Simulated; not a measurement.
# Changed inputs in constrained RPA: K2CuI6 (started from the K2PtCl6 type) (Fm-3m), part 2 of 2

Aim: hold the target of a cRPA run on K2CuI6 (started from the K2PtCl6 type) (Fm-3m) and move one thing at a time.

Constrained RPA on PBEsol, plane waves, PAW.

So far. Step 3 (Changed: accuracy low): On the Cu d shell, screening brings the on-site interaction from 27.2 eV down to U = 8.37 eV. Step 4 (Changed: smooth pair densities): On the Cu d shell, screening brings the on-site interaction from 27.2 eV down to U = 8.49 eV.

The structure was built from a prototype and need not be the compound's stable phase.

## Step 6: Changed: volume -6 %

The cell differs from the one that the last finished run ended in (a 7.625 → 7.469 Å, b 7.625 → 7.469 Å, c 7.625 → 7.469 Å).

The input, input.yaml:

```yaml
crystal:
  lattice:
    - [5.2816564533, 0.0, 5.2816564533]
    - [5.2816564533, 5.2816564533, 0.0]
    - [0.0, 5.2816564533, 5.2816564533]
  atoms:
    - { symbol: K, position: [0.25, 0.25, 0.25] }
    - { symbol: K, position: [0.75, 0.75, 0.75] }
    - { symbol: Cu, position: [0.0, 0.0, 0.0] }
    - { symbol: I, position: [0.2472174078, 0.2472174078, 0.7527825922] }
    - { symbol: I, position: [0.7527825922, 0.7527825922, 0.2472174078] }
    - { symbol: I, position: [0.2472174078, 0.7527825922, 0.2472174078] }
    - { symbol: I, position: [0.7527825922, 0.2472174078, 0.7527825922] }
    - { symbol: I, position: [0.7527825922, 0.2472174078, 0.2472174078] }
    - { symbol: I, position: [0.2472174078, 0.7527825922, 0.7527825922] }
kpoints:
  mp_grid: { grid: [4, 4, 4] }
hamiltonian:
  xc: pbesol
scf:
  occupations: { method: gaussian, width: 0.08 }
  n_extra_bands: 19
  max_iter: 150
  lower_state_search: "off"
output:
  crpa:
    kmesh: [2, 2, 2]
    target_bands: [v22, c1]
    projections: [{ species: Cu, l: d, shell: 3 }, { species: I, l: p, shell: 5 }]
  local_orbitals:
    kmesh: [4, 4, 4]
    orbitals: [{ species: Cu, l: d, shell: 3 }, { species: I, l: p, shell: 5 }]
    window: { bands: [v22, c1] }
    seedname: lo
```

The run is started by

```console
> dft run input.yaml --threads 4 --pin off --max-ram 14745MiB --backend cpu --events-out ev --progress --plain --runs-dir out
```

Numbers of over 12 decimals in the logs are rounded to 6 here.

The log of the run:

```text
[...]
Crystal: 9 atoms, lattice volume = 294.673 Å³
Basis set: ecut = 420 eV, 5769 PW (Γ)
Bands: 89, of which v1, the nominal top of the filled ones, is band 70 counted from 1 (69 counted from 0)
Symmetry: 48 space group operations
[...]
k-points: 8 of 64
[...]
screened: U = 4.2203 eV, U' = 3.4440 eV, J = 0.3655 eV
      screened, to within: U = 7.4e-3 eV, U' = 7.4e-3 eV, J = 9.4e-4 eV
      bare: V = 10.4801 eV, V' = 9.2311 eV, J = 0.5883 eV
    Site 8, 5P, 3 of 3 p orbitals (Wannier functions 21, 22, 23; wannier90's mr 1, 2, 3):
      screened: U = 4.2203 eV, U' = 3.4440 eV, J = 0.3655 eV
      screened, to within: U = 7.4e-3 eV, U' = 7.4e-3 eV, J = 9.4e-4 eV
      bare: V = 10.4801 eV, V' = 9.2311 eV, J = 0.5883 eV
[...]
[key lines of the parts left out:]
SCF converged after 8 iterations
Free energy (F): -54219.872145 eV
Fermi energy:    6.657418 eV
```

The job ended after 5.4 min (4 threads of Arm Neoverse V2, shared host; peak memory 2.3 GiB).

Numbers from this step:

```
U                                                 : 8.197 eV
U prime (inter-orbital)                           : 6.645 eV
J                                                 : 0.7754 eV
bare V                                            : 27.11 eV
bare J                                            : 0.9349 eV
stated bound on U                                 : 0.02178 eV
U over bare V                                     : 0.3023
electrons in the window                           : 43.00
head of the constrained inverse dielectric matrix : 0.2643
least eigenvalue of the projection's overlap      : 0.6245
target functions                                  : 23
bands in the sums                                 : 142
r.m.s. miss of the model bands                    : 0.001353 eV
width of the target bands                         : 6.350 eV
weight of the projected orbitals in the window    : 0.9610
```

On the Cu d shell, screening brings the on-site interaction from 27.1 eV down to U = 8.20 eV.

## Step 7: Changed: potentials

Changes to input.yaml since step 6:

```diff
@@ -2,5 +2,5 @@
   lattice:
-    - [5.2816564533, 0.0, 5.2816564533]
-    - [5.2816564533, 5.2816564533, 0.0]
-    - [0.0, 5.2816564533, 5.2816564533]
+    - [5.39172249, 0.0, 5.39172249]
+    - [5.39172249, 5.39172249, 0.0]
+    - [0.0, 5.39172249, 5.39172249]
   atoms:
@@ -19,2 +19,3 @@
   xc: pbesol
+  pseudopotentials: { kind: paw, source: dft }
 scf:
@@ -29,6 +30 @@
     projections: [{ species: Cu, l: d, shell: 3 }, { species: I, l: p, shell: 5 }]
-  local_orbitals:
-    kmesh: [4, 4, 4]
-    orbitals: [{ species: Cu, l: d, shell: 3 }, { species: I, l: p, shell: 5 }]
-    window: { bands: [v22, c1] }
-    seedname: lo
```

The log of the run:

```text
[...]
Crystal: 9 atoms, lattice volume = 313.482 Å³
Basis set: ecut = 700 eV, 13323 PW (Γ)
Bands: 89, of which v1, the nominal top of the filled ones, is band 70 counted from 1 (69 counted from 0)
Symmetry: 48 space group operations
[...]
k-points: 8 of 64
[...]
screened: U = 4.3105 eV, U' = 3.5341 eV, J = 0.3656 eV
      screened, to within: U = 7.0e-3 eV, U' = 7.0e-3 eV, J = 1.3e-3 eV
      bare: V = 10.4545 eV, V' = 9.2092 eV, J = 0.5866 eV
    Site 8, 5P, 3 of 3 p orbitals (Wannier functions 21, 22, 23; wannier90's mr 1, 2, 3):
      screened: U = 4.3105 eV, U' = 3.5341 eV, J = 0.3656 eV
      screened, to within: U = 7.0e-3 eV, U' = 7.0e-3 eV, J = 1.3e-3 eV
      bare: V = 10.4545 eV, V' = 9.2092 eV, J = 0.5866 eV
[...]
[key lines of the parts left out:]
SCF converged after 10 iterations
Free energy (F): -54234.898785 eV
Fermi energy:    5.863398 eV
```

Wall time 12 min (4 threads); peak memory 5.4 GiB.

Numbers from this step:

| Property | Result |
| --- | --- |
| U | 8.364 eV |
| U prime (inter-orbital) | 6.807 eV |
| J | 0.7783 eV |
| bare V | 27.19 eV |
| bare J | 0.9386 eV |
| stated bound on U | 0.03081 eV |
| U over bare V | 0.3076 |
| electrons in the window | 43.00 |
| head of the constrained inverse dielectric matrix | 0.2793 |
| least eigenvalue of the projection's overlap | 0.6305 |
| target functions | 23 |
| bands in the sums | 142 |
| width of the target bands | 5.858 eV |
| weight of the projected orbitals in the window | 0.9628 |

On the Cu d shell, screening brings the on-site interaction from 27.2 eV down to U = 8.36 eV.

## Step 8: Side by side

Times are wall times on 4 threads of Arm Neoverse V2, shared host, good to a factor of about two.

```
                  run  bare V (eV)  U (eV)  J (eV)  bound on U (eV)  width (eV)     time
        target window        27.19   8.369   0.779           0.0240        5.86  4.9 min
         accuracy low        27.19   8.368   0.779           0.0948        5.86  4.3 min
smooth pair densities        27.19   8.490   0.849           0.0076        5.86  6.3 min
          volume -6 %        27.11   8.197   0.775           0.0218        6.35  5.4 min
           potentials        27.19   8.364   0.778           0.0308        5.86   12 min
```

## Step 9: Outcome

```json
{
  "target window": "U 8.37 eV, J 0.78 eV",
  "accuracy low": "U 8.37 eV, J 0.78 eV",
  "smooth pair densities": "U 8.49 eV, J 0.85 eV",
  "volume -6 %": "U 8.20 eV, J 0.78 eV",
  "potentials": "U 8.36 eV, J 0.78 eV"
}
```

In words: Accuracy low moves U by −0.001 eV (within the solver's bounds, for the mean over orbitals). Smooth pair densities moves U by +0.12 eV. Volume -6 % moves U by −0.17 eV. Potentials moves U by −0.004 eV (within the solver's bounds, for the mean over orbitals) at 2.4 times the time. The printed bound covers the solver alone, not the mesh, and no denser mesh than the base was run. The parent state is non-magnetic and the interaction static (zero frequency); U depends on the window and the orbitals, so it belongs to this model alone. A window that holds the anion p bands defines a model with explicit ligands; its U belongs to that model and is not the U of DFT+U. Coarse meshes can leave U off its limit, most where the target bands are metallic.

[Paths, hosts, dates, memory and timing lines, banners, echoed tables and standing remarks are left out of the program output.]

[Logs are printed without paths, hosts, clocks, repeated set-up lines and the standing remarks that a program may print on its own settings, such as how far it seeks lower states.]

[Runs of the session that timed out or met a known fault of the program may be left out.]

[Hosts, paths, dates, database ids (printed as entryN), source tags and the programs' standing remarks are cut or masked in the printed files.]
